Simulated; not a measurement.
WS2/WSe2 (heterobilayer), computed twice by G0W0.

The cell holds 6 atoms: 2 W, 2 S and 2 Se. Cell: a = 3.219 Å, b = 3.219 Å, c = 42.100 Å, α = 90.0°, β = 90.0°, γ = 120.0°. Regions: layer 1 (WS2), 3 atoms (1 W and 2 S); layer 2 (WSe2), 3 atoms (1 W and 2 Se). Vacuum lies along c.

```xyz
6
Lattice="3.2187 0.0000 0.0000 -1.6093 2.7875 0.0000 0.0000 0.0000 42.1000" Properties=species:S:1:pos:R:3
W     0.0000    1.8583   17.8757
S     1.6093    0.9292   19.4274
S     1.6093    0.9292   16.3209
W     1.6093    0.9292   24.0692
Se    0.0000    0.0000   25.7791
Se    0.0000    0.0000   22.3614
```

The structure was relaxed with PBE-D3(BJ). The runs that relaxed it are not among those shown. Spin-orbit coupling is left out unless a run names it. PAW set soft_2, made with PBE.

The first (start PBE, 9×9×1 mesh, 732 empty bands, screening to 90 eV; 1 × NVIDIA H100 80GB HBM3 (shared by 6 runs) with 3 threads of AMD EPYC 7R13 (Zen 3), shared host) gave, on its mesh: starting gap 1.01 eV, G0W0 gap 1.65 eV, mean of 1 + 4πα/V (set by the cell height) 3.77, 3 min.

Question: The second changes empty bands from 732 to 303 and screening cutoff (eV) from 90.0 to 50. What does it give?

It gave: starting gap 1.01 eV, G0W0 gap 1.63 eV, mean of 1 + 4πα/V (set by the cell height) 3.84, 81 s. The G0W0 gap moves by −0.02 eV, +0.00 eV from the start and −0.02 eV from the correction. Σc changes by +0.32 eV at the valence top and +0.30 eV at the conduction bottom, and Σx − Vxc between them by +0.00 eV.

Limits: not at the basis limit; coarse mesh for a sheet; no spin-orbit coupling.

[Paths, hosts, dates, memory and timing lines, banners, echoed tables and standing remarks are left out of the program output.]

[Logs are printed without paths, hosts, clocks, repeated set-up lines and the standing remarks that a program may print on its own settings, such as how far it seeks lower states.]

[Runs of the session that timed out or met a known fault of the program may be left out.]

[Cells called generated may have been cut or substituted from an entry of the Crystallography Open Database or the Materials Project.]

[Hosts, paths, dates, database ids (printed as entryN), source tags and the programs' standing remarks are cut or masked in the printed files.]
